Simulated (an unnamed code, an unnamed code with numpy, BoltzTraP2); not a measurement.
# Band extrema and thermoelectric coefficients of LiAgH2 (invented, CuAu-ordered zincblende type), part 4 of 4

Aim: where do the bands of LiAgH2 (invented, CuAu-ordered zincblende type) have their extrema, how heavy are electrons and holes, and what Seebeck coefficient follows?

unnamed code; DFT LDA, scalar-relativistic, plane waves, PAW.

So far. Step 6 (Band mesh and path): The path shows an indirect gap of 0.74 eV (valence top between M and Γ, conduction bottom at R). The least direct gap is 2.59 eV. Step 9 (Effective masses): The refined gap is 0.730 eV, 98 meV under the value on the ground-state mesh, which misses an extremum.

### Step 10. Transport from the interpolated bands (continued)

Density of states against energy, zero at the valence-band maximum; read off at these points:

energy (eV), density of states (states/eV/cell) and a bar:
```
     -1.4       1.25 ##############################
     -1.2       1.16 ############################
     -1.0       1.15 ############################
     -0.8       1.15 ############################
     -0.6       1.12 ###########################
     -0.4       0.95 #######################
     -0.2       0.47 ###########
      0.0       0.02 
      0.2       0.00 
      0.4       0.00 
      0.6       0.00 
      0.8       0.04 #
      1.0       0.09 ##
      1.2       0.13 ###
      1.4       0.14 ###
      1.6       0.22 #####
      1.8       0.23 ######
      2.0       0.24 ######
      2.2       0.32 ########
```

The hot, lightly doped rows show conduction by both carriers. Its onset is set by the gap, which a semilocal level does not get right.

Settings: bands on 18×18×14 points, 2722 star functions (5 a point), sums on 105×105×72; no shift of the gap.

The thermal density-of-states mass of electrons, 0.73 mₑ, agrees with 0.74 mₑ from the curvature and the valley count.

### Step 11. BoltzTraP2

BoltzTraP2 reads the same dense bands, as an independent check.

This step: DFT LDA, scalar-relativistic, plane waves, PAW; rigid bands, constant relaxation time (BoltzTraP2 26.3.1).

The run is started by

```bash
> btp2 -vv -n 2 interpolate -m 5 -e -0.1 -E 0.1 boltztrap.boltztrap
> btp2 -vv -n 2 integrate interpolation.bt2 300:1000:300
```

Numbers of over 12 decimals in the logs are rounded to 6 here.

The program printed:

```text
[... loader messages cut ...]
INFO    │ successfully loaded a VASP calculation
INFO    │ Fermi energy: 0.301132
INFO    │ Number of independent second-order linear response tensors: 2
INFO    │ Nvalence (before BANDANA) = 24.0
INFO    │ BANDANA output
INFO    │ 10 0.148158 0.274870 True
INFO    │ 11 0.166553 0.287397 True
INFO    │ 12 0.314866 0.525624 True
INFO    │ Nvalence (after BANDANA chops off low and high lying bands) = 4.0
INFO    │ there are 440 irreducible k points in the input
INFO    │ 2200 irreducible k points have been requested
INFO    │ 16 unique rotations
INFO    │ 35200 total k points in the sphere
INFO    │ 2563 irreducible k points have been generated
INFO    │ the interpolation took 0.658 s
INFO    │ about to save the results to <dir>
INFO    │ saving the results took 0.056 s
INFO    │ successfully loaded a BT2 calculation
INFO    │ Fermi energy: 0.301132
INFO    │ sucessfully loaded interpolation.bt2
INFO    │ rebuilding the bands took 0.236 s
INFO    │ computing the DOS took 0.108 s
INFO    │ smoothing the DOS took 0.000565 s
INFO    │ Temperatures: [300. 600. 900.]
INFO    │ Fermi level from DFT: 0.301132
INFO    │ Refined Fermi level: 0.301745
INFO    │ Intrinsic chemical potential for each T: [0.3017452 0.3017452 0.3017452]
INFO    │ Chemical potentials: [0.17448459 0.17495944 0.17543429 0.17590914 0.176384   0.17685885
INFO    │  ...
INFO    │ computing the FD moments took 0.176 s
INFO    │ trace output file: interpolation.trace
INFO    │ conductivity/seebeck output file: interpolation.condtens
INFO    │ Hall coefficient output file: interpolation.halltens
INFO    │ JSON output file: interpolation.btj
```

Elapsed: 4.3 s, on 2 threads of Arm Neoverse V2, shared host; peak memory 0.41 GiB; 4.5 s of CPU time.

Resolved: 1.6 or more steps of the interpolation mesh to the thermal or Fermi wavevector, and some 400 points in the thermal shell; interpolated between the rows of .condtens and .halltens to the stated doping; y agrees with x. Transport, by row:

```
T (K)  doping (cm^-3, + holes)  mu - E_VBM (eV)  S x (uV/K)  S z (uV/K)  sigma/tau x (1/(Ω m s))  sigma/tau z (1/(Ω m s))  kappa_e/tau x (W/(m K s))  kappa_e/tau z (W/(m K s))  R_H xyz, B along z (cm³/C)  resolved by the mesh
  300                 -1.00e21            1.212         4.4         -26                  8.47e19                  5.52e19                    6.61e14                    3.93e14                    -0.00296                    no
  300                 -3.00e20           0.9457       -13.8       -43.1                  3.07e19                  1.77e19                    2.03e14                    1.08e14                    -0.00777                    no
  300                 -1.00e20           0.8329      -135.5       -92.8                  1.00e19                  5.83e18                    6.27e13                    3.84e13                     -0.0233                    no
  300                 -3.00e19           0.7633      -152.5        -167                  2.95e18                  1.80e18                    2.44e13                    1.03e13                     -0.0805                    no
  300                 -1.00e19           0.7252      -221.4      -258.1                  1.19e18                  6.20e17                    7.77e12                    3.09e12                       -0.18                    no
  300                 -1.00e18           0.6615      -410.5      -455.7                  1.34e17                  6.27e16                    7.56e11                    2.96e11                       -1.51                    no
  300                  1.00e18           0.1092       600.3       599.4                  4.79e16                  2.15e16                    2.89e11                    1.24e11                         5.6                    no
  300                  1.00e19           0.0486       403.1       401.9                  4.80e17                  2.16e17                    2.91e12                    1.25e12                        0.56                    no
  300                  3.00e19           0.0179       310.9         309                  1.44e18                  6.49e17                    8.80e12                    3.80e12                       0.186                    no
  300                  1.00e20          -0.0209       214.9       210.9                  4.84e18                  2.18e18                    2.99e13                    1.32e13                      0.0553                    no
  300                  3.00e20          -0.0696       134.1       132.9                  1.49e19                  6.54e18                    9.85e13                    4.35e13                      0.0181                    no
  300                  1.00e21          -0.1596        81.1          82                  5.30e19                  2.20e19                    3.47e14                    1.66e14                     0.00513                    no
  600                 -1.00e21             1.21       -26.5       -44.7                  8.75e19                  5.47e19                    1.34e15                    7.57e14                    -0.00291                    no
  600                 -3.00e20           0.9393       -79.9         -91                  2.96e19                  1.69e19                    4.17e14                    2.19e14                     -0.0081                    no
  600                 -1.00e20           0.8114      -163.4      -160.6                  1.06e19                  5.74e18                    1.11e14                    6.93e13                     -0.0216                    no
  600                 -3.00e19           0.7218      -255.1      -251.9                  3.13e18                  1.75e18                    3.58e13                    2.00e13                     -0.0737                    no
  600                 -1.00e19           0.6572      -341.9        -343                  1.06e18                  5.87e17                    1.24e13                    6.55e12                      -0.215                    no
  600                 -1.00e18           0.5351      -530.1      -534.9                  1.09e17                  5.96e16                    1.86e12                    9.14e11                       -2.06                    no
  600                  1.00e18           0.2792       679.2       673.2                  5.07e16                  2.26e16                    1.93e12                    1.00e12                        5.17                   yes
  600                  1.00e19           0.1599       507.7       507.7                  4.96e17                  2.20e17                    6.54e12                    3.04e12                       0.544                   yes
  600                  3.00e19           0.1017       414.2       414.2                  1.49e18                  6.60e17                    1.93e13                    8.95e12                       0.181                   yes
  600                  1.00e20           0.0345       313.4       313.8                  4.98e18                  2.20e18                    6.49e13                    3.01e13                      0.0542                   yes
  600                  3.00e20          -0.0356       226.8       228.2                  1.50e19                  6.63e18                    1.99e14                    9.26e13                       0.018                   yes
  600                  1.00e21          -0.1379       146.1       151.4                  5.09e19                  2.25e19                    6.76e14                    3.15e14                     0.00532                    no
  900                 -1.00e21            1.204       -56.3       -65.4                  8.85e19                  5.42e19                    1.88e15                    1.10e15                    -0.00285                    no
  900                 -3.00e20           0.9237      -121.9      -127.6                  2.95e19                  1.68e19                    5.50e14                    3.13e14                    -0.00812                    no
  900                 -1.00e20           0.7775      -202.1      -206.1                  1.03e19                  5.69e18                    1.69e14                    9.97e13                     -0.0227                   yes
  900                 -3.00e19            0.662      -298.8      -301.4                  3.12e18                  1.73e18                    5.63e13                    3.21e13                     -0.0744                   yes
  900                 -1.00e19           0.5723      -373.9      -379.5                  1.08e18                  5.98e17                    3.78e13                    1.93e13                      -0.208                   yes
  900                 -1.00e18           0.4548      -249.3      -292.2                  3.09e17                  1.64e17                    7.88e13                    3.77e13                      -0.407                    no
  900                  1.00e18           0.4098        13.6       -50.7                  2.54e17                  1.28e17                    9.45e13                    4.71e13                     -0.0151                    no
  900                  1.00e19           0.2942       496.7       485.5                  5.45e17                  2.48e17                    5.19e13                    2.80e13                       0.433                   yes
  900                  3.00e19             0.21         468         471                  1.51e18                  6.79e17                    4.26e13                    2.17e13                       0.172                   yes
  900                  1.00e20           0.1135       374.2       379.3                  5.00e18                  2.24e18                    9.53e13                    4.62e13                      0.0527                   yes
  900                  3.00e20           0.0188       284.3       290.2                  1.50e19                  6.74e18                    2.74e14                    1.32e14                      0.0175                   yes
  900                  1.00e21          -0.1043       192.5       199.9                  5.00e19                  2.27e19                    8.99e14                    4.31e14                     0.00518                   yes
```

Where its mesh resolves the carriers it lies within 1 µV/K of the own sums, in the mean over directions.

### Step 12. Outcome

| Quantity | Value |
| --- | --- |
| gap | 0.730 eV, indirect |
| valence-band maximum | Γ–M at 0.52 |
| conduction-band minimum | R |
| electron masses (mₑ) | 0.135, 0.487, 1.53 |
| electron valleys | 2 |
| hole masses (mₑ) | 0.452, 0.744, 1.39 |
| hole valleys | 4 |
| Seebeck coefficient at 300 K, n-type 1e19 cm⁻³ (x, y, z) | -257, -257, -259 µV/K |
| Seebeck coefficient at 300 K, p-type 1e19 cm⁻³ (x, y, z) | 401, 401, 402 µV/K |

LiAgH2 (invented, CuAu-ordered zincblende type) has an indirect gap of 0.73 eV at this level, from Γ–M at 0.52 to R, with conductivity masses of 0.30 mₑ (from the curvature) for electrons and 0.70 mₑ for holes. The conduction valley is strongly anisotropic: its heaviest mass is 11 times its lightest. At 1e20 cm⁻³ and 300 K the power factor over τ is larger for holes, by a factor of 2.2; equal relaxation times are assumed, which favours heavy bands. At low doping and high temperature, carriers excited across this gap cut the Seebeck coefficient and raise the Lorenz number. BoltzTraP2 and the finer own interpolation differ by 0 µV/K in the median over 13 shared points, 0 at most. Between 1e17 and 1e18 cm⁻³ the Seebeck coefficient of holes falls by 198 µV/K, the (k/e) ln 10 = 198 µV/K a decade of a non-degenerate gas. Semilocal functionals usually give gaps that are too small, and light masses that are too light along with them. Spin–orbit coupling is left out, which can shift and split bands of the heavier elements. The structure was built on a prototype and is not known to exist; its stability against other structures was not tested.

[Launcher and loader lines and one remark on files are left out of these logs.]

[Logs are printed without paths, hosts, clocks, repeated set-up lines and the standing remarks that a program may print on its own settings, such as how far it seeks lower states.]

[Hosts, paths, dates, database ids (printed as entryN), source tags and the programs' standing remarks are cut or masked in the printed files.]
